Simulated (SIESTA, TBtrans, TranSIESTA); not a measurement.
# 2 layers of CaO(001) between Pb(100) leads: electron transport

Wanted: T(E) and the current-voltage curve of 2 layers of CaO(001) between Pb(100) leads. The current runs along the third cell vector; the first and last atoms are layers of the leads.

Program: SIESTA 5.4.2, TranSIESTA 5.4.2 and TBtrans 5.4.2. Level of theory: PBE, numerical atomic orbitals (DZP), PseudoDojo norm-conserving files converted to PSML; Green functions with half-infinite leads, in the first sound run; inputs show where later runs differ. Results are calculated unless marked as measured.

## (1) The structure

The cell holds 16 atoms: 12 Pb, 2 O and 2 Ca. Its edges and angles: a = 3.557 Å, b = 3.557 Å, c = 35.215 Å, α = 90.0°, β = 90.0°, γ = 90.0°. Regions: left electrode layer, 4 atoms (4 Pb); scattering region, 8 atoms (4 Pb, 2 O and 2 Ca); right electrode layer, 4 atoms (4 Pb). The structure's axis is c.

Coordinates:

```xyz
16
Lattice="3.5567 0.0000 0.0000 0.0000 3.5567 0.0000 0.0000 0.0000 35.2150" Properties=species:S:1:pos:R:3 pbc="T T T"
Pb    0.0000    0.0000    1.2575
Pb    1.7784    1.7784    3.7725
Pb    0.0000    0.0000    6.2875
Pb    1.7784    1.7784    8.8025
Pb    0.0000    0.0000   11.3175
Pb    1.7784    1.7784   13.8325
O     1.7784    1.7784   16.4325
Ca    0.0000    0.0000   16.4325
O     0.0000    0.0000   18.7825
Ca    1.7784    1.7784   18.7825
Pb    0.0000    0.0000   21.3825
Pb    1.7784    1.7784   23.8975
Pb    0.0000    0.0000   26.4125
Pb    1.7784    1.7784   28.9275
Pb    0.0000    0.0000   31.4425
Pb    1.7784    1.7784   33.9575
```

## (2) The electrode

The half-infinite leads enter through self-energies, which come from the Hamiltonian of one bulk principal layer. This run also gives the lead's Fermi level, to which the junction is matched.

Input file ELEC.fdf:

```
SystemLabel ELEC
NumberOfAtoms 4
NumberOfSpecies 3
%block ChemicalSpeciesLabel
  1 82 Pb
  2 8 O
  3 20 Ca
%endblock ChemicalSpeciesLabel
LatticeConstant 1.0 Ang
%block LatticeVectors
  3.556747 0.000000 0.000000
  0.000000 3.556747 0.000000
  0.000000 0.000000 10.060000
%endblock LatticeVectors
AtomicCoordinatesFormat Ang
%block AtomicCoordinatesAndAtomicSpecies
  0.000000 0.000000 1.257500 1
  1.778374 1.778374 3.772500 1
  0.000000 0.000000 6.287500 1
  1.778374 1.778374 8.802500 1
%endblock AtomicCoordinatesAndAtomicSpecies
XC.Functional GGA
XC.Authors PBE
PAO.BasisSize DZP
PAO.EnergyShift 0.01 Ry
PAO.SplitNorm 0.15
Mesh.Cutoff 300 Ry
ElectronicTemperature 300 K
Spin non-polarized
MaxSCFIterations 200
SCF.MustConverge true
SCF.DM.Tolerance 0.0001
SCF.H.Tolerance 0.001 eV
SCF.Mixer.Method Pulay
SCF.Mixer.Weight 0.05
SCF.Mixer.History 10
WriteMullikenPop 1
%block kgrid.MonkhorstPack
  8 0 0 0.0
  0 8 0 0.0
  0 0 10 0.0
%endblock kgrid.MonkhorstPack
Diag.ParallelOverK true
TS.HS.Save true
TS.DE.Save true
```

Started as:

```console
> OMP_NUM_THREADS=1 mpirun -n 4 siesta ELEC.fdf > main.lead.out
```

The log of the run:

```text
[set-up: chosen lines alone; mixer, timer, moment and ruler lines and repeats of a warning are left out throughout]
                           *  WELCOME TO SIESTA  *
reinit: Reading from file ELEC.fdf
reinit: System Label: ELEC
Semicore shell(s) with 10 electrons included in the valence for Pb
Semicore shell(s) with  8 electrons included in the valence for Ca
%block PAO.Basis                 # Define Basis set
# WARNING: This information might be incomplete!
Pb                    4                    # Species label, number of l-shells
 n=6   0   2                         # n, l, Nzeta
   5.458      3.944
   1.000      1.000
 n=6   1   2                         # n, l, Nzeta
   7.641      5.652
   1.000      1.000
 n=5   2   1                         # n, l, Nzeta
   3.677
   1.000
 n=6   2   1                         # n, l, Nzeta
   7.641
   1.000
O                     2                    # Species label, number of l-shells
 n=2   0   2                         # n, l, Nzeta
   3.532      2.299
   1.000      1.000
 n=2   1   2 P   1                   # n, l, Nzeta, Polarization, NzetaPol
   4.300      2.782
   1.000      1.000
Ca                    4                    # Species label, number of l-shells
 n=3   0   1                         # n, l, Nzeta
   3.189
   1.000
 n=4   0   2                         # n, l, Nzeta
   8.412      6.393
   1.000      1.000
 n=3   1   1                         # n, l, Nzeta
   3.626
   1.000
 n=4   1   1                         # n, l, Nzeta
   8.412
   1.000
%endblock PAO.Basis
siesta: System type = bulk
initatomlists: Number of atoms, orbitals, and projectors:      4    72    72
redata: Spin configuration                          = none
redata: Mesh Cutoff                                 =   300.0000 Ry
redata: Max. number of SCF Iter                     =      200
Total number of electrons:    56.000000
siesta: k-grid: Number of k-points = 360
Attempting to read DM from file... Failed...
InitMesh: MESH = 40 x 40 x 108 = 172800
InitMesh: Mesh cutoff (required, used) =   300.000   318.532 Ry
[...]
iscf     Eharris(eV)        E_KS(eV)     FreeEng(eV)     dDmax    Ef(eV) dHmax(eV)
   scf:    1    -7660.692937    -7656.944729    -7656.948801  0.574981 -2.969686  2.759214
   scf:    2    -7657.121519    -7657.033623    -7657.037708  0.013343 -2.988014  2.562302
   scf:    3    -7657.958338    -7657.568698    -7657.572472  0.144476 -3.221238  0.053302
   scf:    4    -7657.563516    -7657.566595    -7657.570358  0.010205 -3.243368  0.166810
   scf:    5    -7657.570561    -7657.568864    -7657.572638  0.008145 -3.232526  0.006150
   scf:    6    -7657.568868    -7657.568866    -7657.572641  0.000315 -3.232075  0.000240
   scf:    7    -7657.568867    -7657.568866    -7657.572641  0.000013 -3.232136  0.000030
SCF Convergence by DM+H criterion
max |DM_out - DM_in|         :     0.0000133524
max |H_out - H_in|      (eV) :     0.0000295195
SCF cycle converged after 7 iterations
[...]
siesta: E_KS(eV) =            -7657.5689
[...]
Max    0.000000    constrained
[...]
siesta: Final energy (eV):
siesta:  Band Struct. =    -949.019985
siesta:       Kinetic =    3733.986222
siesta:       Hartree =    1406.413616
siesta:         Edftu =       0.000000
siesta:       Eso     =       0.000000
siesta:    Ext. field =       0.000000
siesta:         Exch. =   -2032.888220
siesta:         Corr. =    -139.002100
siesta:     Bulk bias =       0.000000
siesta:   Exch.-corr. =   -2171.890320
siesta:  Ion-electron =   -6263.446690
siesta:       Ion-ion =   -4362.631695
siesta:       Ekinion =       0.000000
siesta: D3 dispersion =       0.000000
siesta:         Total =   -7657.568866
siesta:         Fermi =      -3.232136
[...]
WARNING: BASIS_ENTHALPY and BASIS_HARRIS_ENTHALPY files are deprecated. They will be removed in future releases.
[...]
Mulliken Atomic Populations:
Atom #   charge [q] valence [e]  Species
     1     0.000000   14.000000  Pb
     2    -0.000000   14.000000  Pb
     3     0.000000   14.000000  Pb
     4    -0.000000   14.000000  Pb
--------------------
 Total     0.000000
[...]
Job completed
Job completed
```

Wall time 14 s (4 MPI ranks of Intel Xeon Platinum 8375C at 2.90GHz (Ice Lake), shared host); peak memory 0.81 GiB.

This step gave:

- free energy: -7657.5726 eV
- Fermi energy: -3.232 eV
- orbitals: 72
- largest coupling past the next principal layer: 0 eV

SIESTA lists orbital radii in bohr. The longest on the lead's atoms, 7.64 bohr, is 4.04 Å, so two such orbitals overlap up to 8.09 Å; the nearest atoms of layers two apart are 12.82 Å apart. The projectors of the pseudopotentials let the Hamiltonian reach a little farther than the overlap.

A principal layer may touch only the next one. The stored Hamiltonian has no element past the next layer.

## (3) The junction at zero bias

This step: PBE, numerical atomic orbitals (DZP), PseudoDojo norm-conserving files converted to PSML; open system by non-equilibrium Green functions (TranSIESTA 5.4.2).

The scattering region is made self-consistent with the leads attached; the density comes from a contour in the complex plane, and the charge is free to flow in or out.

Input file DEV.fdf:

```
SystemLabel DEV
NumberOfAtoms 16
NumberOfSpecies 3
%block ChemicalSpeciesLabel
  1 82 Pb
  2 8 O
  3 20 Ca
%endblock ChemicalSpeciesLabel
LatticeConstant 1.0 Ang
%block LatticeVectors
  3.556747 0.000000 0.000000
  0.000000 3.556747 0.000000
  0.000000 0.000000 35.215000
%endblock LatticeVectors
AtomicCoordinatesFormat Ang
%block AtomicCoordinatesAndAtomicSpecies
  0.000000 0.000000 1.257500 1
  1.778374 1.778374 3.772500 1
  0.000000 0.000000 6.287500 1
  1.778374 1.778374 8.802500 1
  0.000000 0.000000 11.317500 1
  1.778374 1.778374 13.832500 1
  1.778374 1.778374 16.432500 2
  0.000000 0.000000 16.432500 3
  0.000000 0.000000 18.782500 2
  1.778374 1.778374 18.782500 3
  0.000000 0.000000 21.382500 1
  1.778374 1.778374 23.897500 1
  0.000000 0.000000 26.412500 1
  1.778374 1.778374 28.927500 1
  0.000000 0.000000 31.442500 1
  1.778374 1.778374 33.957500 1
%endblock AtomicCoordinatesAndAtomicSpecies
XC.Functional GGA
XC.Authors PBE
PAO.BasisSize DZP
PAO.EnergyShift 0.01 Ry
PAO.SplitNorm 0.15
Mesh.Cutoff 300 Ry
ElectronicTemperature 300 K
Spin non-polarized
MaxSCFIterations 200
SCF.MustConverge true
SCF.DM.Tolerance 0.002
SCF.H.Tolerance 0.03 eV
TS.SCF.DM.Tolerance 0.0001
TS.SCF.H.Tolerance 2.205e-04 Ry
SCF.Mixer.Method Pulay
SCF.Mixer.Weight 0.05
SCF.Mixer.History 10
WriteMullikenPop 1
%block kgrid.MonkhorstPack
  8 0 0 0.0
  0 8 0 0.0
  0 0 2 0.0
%endblock kgrid.MonkhorstPack
%block TS.Elecs
  Left
  Right
%endblock TS.Elecs
%block TS.Elec.Left
  HS ELEC.TSHS
  DM-init bulk
  chemical-potential Left
  semi-inf-direction -A3
  electrode-position 1
  bulk true
  Eta 0.0001 eV
  Out-of-core true
  tbt.Out-of-core false
%endblock TS.Elec.Left
%block TS.Elec.Right
  HS ELEC.TSHS
  DM-init bulk
  chemical-potential Right
  semi-inf-direction +A3
  electrode-position end -1
  bulk true
  Eta 0.0001 eV
  Out-of-core true
  tbt.Out-of-core false
%endblock TS.Elec.Right
%block TS.ChemPots
  Left
  Right
%endblock TS.ChemPots
%block TS.ChemPot.Left
  mu V/2
  contour.eq
    begin
      C-Left
      T-Left
    end
%endblock TS.ChemPot.Left
%block TS.Contour.C-Left
  part circle
  from -70.0 eV + V/2 to -10 kT + V/2
  points 40
  method g-legendre
%endblock TS.Contour.C-Left
%block TS.Contour.T-Left
  part tail
  from prev to inf
  points 10
  method g-fermi
%endblock TS.Contour.T-Left
%block TS.ChemPot.Right
  mu -V/2
  contour.eq
    begin
      C-Right
      T-Right
    end
%endblock TS.ChemPot.Right
%block TS.Contour.C-Right
  part circle
  from -70.0 eV - V/2 to -10 kT - V/2
  points 40
  method g-legendre
%endblock TS.Contour.C-Right
%block TS.Contour.T-Right
  part tail
  from prev to inf
  points 10
  method g-fermi
%endblock TS.Contour.T-Right
TS.Elecs.Neglect.Principal true
TS.Contours.Eq.Pole 2.5 eV
%block TS.Contours.nEq
  neq
%endblock TS.Contours.nEq
%block TS.Contour.nEq.neq
  part line
  from -|V|/2 - 5 kT to |V|/2 + 5 kT
  delta 0.02 eV
  method mid-rule
%endblock TS.Contour.nEq.neq
Diag.ParallelOverK true
SaveElectrostaticPotential true
DM.UseSaveDM true
SolutionMethod transiesta
TS.Voltage 0 eV
TS.SCF.dQ.Converge false
TS.Contours.nEq.Eta 0.005 eV
```

Started as:

```console
> OMP_NUM_THREADS=1 mpirun -n 4 siesta DEV.fdf > main.scf0.out
```

The log of the run:

```text
[set-up: chosen lines alone; mixer, timer, moment and ruler lines and repeats of a warning are left out throughout]
                           *  WELCOME TO SIESTA  *
reinit: Reading from file DEV.fdf
reinit: System Label: DEV
Semicore shell(s) with 10 electrons included in the valence for Pb
Semicore shell(s) with  8 electrons included in the valence for Ca
# WARNING: This information might be incomplete!
siesta: System type = bulk
initatomlists: Number of atoms, orbitals, and projectors:     16   260   278
redata: Spin configuration                          = none
redata: Mesh Cutoff                                 =   300.0000 Ry
redata: Max. number of SCF Iter                     =      200
Total number of electrons:   200.000000
siesta: k-grid: Number of k-points = 77
Electrode: Left has very few k-points in the semi-infinite direction, at least 20 is recommended.
ts: Voltage                                         =    0.0000 Volts
ts: Electronic temperature                          =  300.000000 K
ts: Solution method                                 =    BTD
ts:           >> Electrodes <<
ts: >> Left
ts:   Semi-infinite direction for electrode         = negative wrt. E3
ts:   Chemical shift                                =    0.000000 eV
ts:   Electronic temperature                        =  300.000000 K
ts:   Bulk H, S in electrode region                 =    T
ts: >> Right
ts:   Semi-infinite direction for electrode         = positive wrt. E3
ts:   Chemical shift                                =    0.000000 eV
ts:   Electronic temperature                        =  300.000000 K
ts:   Bulk H, S in electrode region                 =    T
ts:            >> Residual contour <<
ts:    Number of poles                              =   16
ts:          >> Equilibrium contour <<
 Left principal cell is perfect!
 Right principal cell is perfect!
Attempting to read DM, EDM from TSDE file... Failed...
Attempting to read DM from file... Failed...
transiesta: Initialization run using siesta
InitMesh: MESH = 40 x 40 x 384 = 614400
InitMesh: Mesh cutoff (required, used) =   300.000   328.631 Ry
[...]
iscf     Eharris(eV)        E_KS(eV)     FreeEng(eV)     dDmax    Ef(eV) dHmax(eV)
   scf:    1   -25925.218862   -25959.919783   -25959.933663  1.576611 -3.087575 58.323717
   scf:    2   -25759.279157   -25915.176659   -25915.191641  0.277754 -2.267459104.276544
   scf:    3   -25973.519746   -25974.202526   -25974.216347  0.167251 -3.000171 14.877392
   scf:    4   -25978.756281   -25976.711670   -25976.724723  0.080217 -3.038636 14.338597
   scf:    5   -25980.695314   -25979.501375   -25979.514614  0.155248 -3.038182  7.550805
   scf:    6   -25980.277632   -25980.089956   -25980.102941  0.038370 -3.246599  3.853720
   scf:    7   -25972.780553   -25978.109145   -25978.120177  0.216083 -3.273697 21.515586
   scf:    8   -25981.237670   -25980.055233   -25980.065616  0.076820 -3.313919  9.218320
   scf:    9   -25966.712856   -25975.875112   -25975.888697  0.170186 -3.656079 17.777564
   scf:   10   -25978.860329   -25977.486845   -25977.501095  0.027041 -3.666361 11.862680
   scf:   11   -25978.919956   -25980.362648   -25980.374278  0.073561 -3.521738  8.751595
   scf:   12   -25980.629561   -25980.657638   -25980.667855  0.062179 -3.460563  1.071011
   scf:   13   -25980.717587   -25980.705797   -25980.716462  0.017767 -3.494508  0.156977
   scf:   14   -25980.705614   -25980.705869   -25980.716611  0.002586 -3.495685  0.286593
   scf:   15   -25980.705991   -25980.705934   -25980.716682  0.000748 -3.496629  0.279162
   scf:   16   -25980.706211   -25980.706382   -25980.717146  0.002854 -3.498437  0.067186
   scf:   17   -25980.706412   -25980.706402   -25980.717167  0.000188 -3.498649  0.028262
SCF Convergence by DM+H criterion
max |DM_out - DM_in|         :     0.0001876347
max |H_out - H_in|      (eV) :     0.0282620278
SCF cycle converged after 17 iterations
[...]
*  WELCOME TO TRANSIESTA  *
[...]
transiesta: Initializing bulk DM in electrodes.
[...]
transiesta: Charge distribution, target =    200.00000
Total charge                  [Q]  :    199.99751
Device                        [D]  :     87.24181
Left                          [E1] :    55.25091
Left                 / device [C1] :     0.75239
Right                         [E2] :    55.25091
Right                / device [C2] :     0.75239
Other                         [O]  :      0.74909
Excess charge                [dQ]  : -2.49229E-03
ts-q:         D        E1        C1        E2        C2         dQ
ts-q:    87.725    55.251     1.050    55.251     1.050  0.108E+01
[...]
iscf     Eharris(eV)        E_KS(eV)     FreeEng(eV)     dDmax    Ef(eV) dHmax(eV)
ts-scf:    1   -30334.375938   -30341.651173   -30341.651173  0.267728 -3.498649 16.499713
ts-q:   414.126    55.251  -328.270    55.251  -327.432 -0.330E+03
ts-scf:    2  2315012.894953   412821.075395   412821.075395277.182216 -3.498649**********
ts-q:    87.782    55.251     0.975    55.251     0.974  0.982E+00
ts-scf:    3   -27017.820624   -30340.522775   -30340.522775277.235413 -3.498649 15.355845
[... further lines left out ...]
ts-q:    87.208    55.251     0.741    55.251     0.742 -0.576E-01
ts-scf:   21   -30334.517905   -30334.963386   -30334.963386  0.012240 -3.498649  1.197907
ts-q:    87.251    55.251     0.750    55.251     0.751  0.230E-02
ts-scf:   22   -30335.798780   -30335.384446   -30335.384446  0.009499 -3.498649  0.121065
ts-q:    87.268    55.251     0.764    55.251     0.759  0.425E-01
ts-scf:   23   -30336.098856   -30335.749979   -30335.749979  0.006879 -3.498649  0.793359
ts-q:    87.248    55.251     0.752    55.251     0.752  0.297E-02
ts-scf:   24   -30335.105863   -30335.433732   -30335.433732  0.007124 -3.498649  0.054232
ts-q:    87.249    55.251     0.754    55.251     0.755  0.942E-02
ts-scf:   25   -30335.604308   -30335.518898   -30335.518898  0.000889 -3.498649  0.108479
ts-q:    87.248    55.251     0.754    55.251     0.753  0.588E-02
ts-scf:   26   -30335.456565   -30335.487961   -30335.487961  0.000814 -3.498649  0.027274
ts-q:    87.248    55.251     0.753    55.251     0.753  0.505E-02
ts-scf:   27   -30335.442104   -30335.465080   -30335.465080  0.000272 -3.498649  0.013842
ts-q:    87.249    55.251     0.753    55.251     0.753  0.543E-02
ts-scf:   28   -30335.460770   -30335.462905   -30335.462905  0.000197 -3.498649  0.008258
ts-q:    87.248    55.251     0.753    55.251     0.753  0.391E-02
ts-scf:   29   -30335.464701   -30335.463898   -30335.463898  0.000674 -3.498649  0.030418
ts-q:    87.248    55.251     0.753    55.251     0.753  0.520E-02
ts-scf:   30   -30335.490709   -30335.477239   -30335.477239  0.000174 -3.498649  0.002741
ts-q:    87.248    55.251     0.753    55.251     0.753  0.502E-02
ts-scf:   31   -30335.479365   -30335.478312   -30335.478312  0.000102 -3.498649  0.004746
ts-q:    87.248    55.251     0.753    55.251     0.753  0.530E-02
ts-scf:   32   -30335.484662   -30335.481472   -30335.481472  0.000028 -3.498649  0.001595
SCF Convergence by DM+H criterion
max |DM_out - DM_in|         :     0.0000280968
max |H_out - H_in|      (eV) :     0.0015947429
     Q(TS) - Q(dev)          :     0.0052995196
SCF cycle converged after 32 iterations
[...]
siesta: E_KS(eV) =           -25980.8553
[...]
Max    1.092034    constrained
[...]
Max    1.092034    constrained
[...]
transiesta: Charge distribution, target =    200.00000
Total charge                  [Q]  :    200.00530
Device                        [D]  :     87.24789
Left                          [E1] :    55.25091
Left                 / device [C1] :     0.75326
Right                         [E2] :    55.25091
Right                / device [C2] :     0.75323
Other                         [O]  :      0.74909
Excess charge                [dQ]  :  5.29952E-03
[...]
siesta: Final energy (eV):
siesta:  Band Struct. =   -3577.597397
siesta:       Kinetic =   12519.375859
siesta:       Hartree =    5123.801830
siesta:         Edftu =       0.000000
siesta:       Eso     =       0.000000
siesta:    Ext. field =       0.000000
siesta:         Exch. =   -6686.325716
siesta:         Corr. =    -457.777947
siesta:     Bulk bias =       0.000000
siesta:   Exch.-corr. =   -7144.103663
siesta:  Ion-electron =  -22013.164270
siesta:       Ion-ion =  -14466.765049
siesta:       Ekinion =       0.000000
siesta: D3 dispersion =       0.000000
siesta:         Total =  -25980.855293
ts:         E-dN  =       0.000000
ts:     Band Stru =   -1653.383077
ts:       Kinetic =    5056.225801
ts:      Ion-elec =  -18904.640391
ts:         Total =  -30335.481472
siesta:         Fermi =      -3.498649
siesta: Atomic forces (eV/Ang):
siesta:      1    0.000000    0.000000   -0.001779
siesta:      2   -0.000000   -0.000000   -0.003743
siesta:      3    0.000000   -0.000000   -0.003363
siesta:      4   -0.000001   -0.000000   -0.017671
siesta:      5    0.000001    0.000000   -0.069483
siesta:      6   -0.000001    0.000000   -0.389804
siesta:      7   -0.000001   -0.000002    0.474875
siesta:      8    0.000002    0.000002   -1.092034
siesta:      9    0.000002    0.000001   -0.474371
siesta:     10   -0.000002   -0.000003    1.091429
siesta:     11    0.000001    0.000002    0.390309
siesta:     12   -0.000001   -0.000001    0.069540
siesta:     13    0.000000    0.000001    0.017737
siesta:     14    0.000000   -0.000000    0.003186
siesta:     15    0.000000    0.000000    0.003567
siesta:     16   -0.000000   -0.000000    0.001604
siesta: ----------------------------------------
siesta:    Tot    0.000001    0.000001    0.000001
[...]
WARNING: BASIS_ENTHALPY and BASIS_HARRIS_ENTHALPY files are deprecated. They will be removed in future releases.
[...]
Mulliken Atomic Populations:
Atom #   charge [q] valence [e]  Species
     1     0.000000   14.000000  Pb
     2    -0.000000   14.000000  Pb
     3    -0.000153   14.000153  Pb
     4    -0.001934   14.001934  Pb
     5    -0.013179   14.013179  Pb
     6    -0.241599   14.241599  Pb
     7    -0.760309    6.760309  O
     8     1.014498    8.985502  Ca
     9    -0.760304    6.760304  O
    10     1.014498    8.985502  Ca
    11    -0.241596   14.241596  Pb
    12    -0.013149   14.013149  Pb
    13    -0.001920   14.001920  Pb
    14    -0.000152   14.000152  Pb
    15     0.000000   14.000000  Pb
    16    -0.000000   14.000000  Pb
--------------------
 Total    -0.005300
[...]
Job completed
Job completed
```

Wall time 3.2 min (4 MPI ranks); peak memory 1.1 GiB.

Numbers from this step:

```yaml
orbitals: 260
excess_charge_of_the_open_region: 0.0053 e
```

The open region is not held to a fixed charge; it ends 0.0053 electron over neutrality, which is small. The largest force on an atom between the electrode layers and over 3 Å from them is 1.1 eV/Å, so this geometry lies well off its minimum at this level.

(Continued in part 2 of 2.)

[Logs are printed without paths, hosts, clocks, repeated set-up lines and the standing remarks that a program may print on its own settings, such as how far it seeks lower states.]

[Hosts, paths, dates, database ids (printed as entryN), source tags and the programs' standing remarks are cut or masked in the printed files.]

[The hand estimate by Mott's formula is printed only where it lies within 25 % of the full integral.]
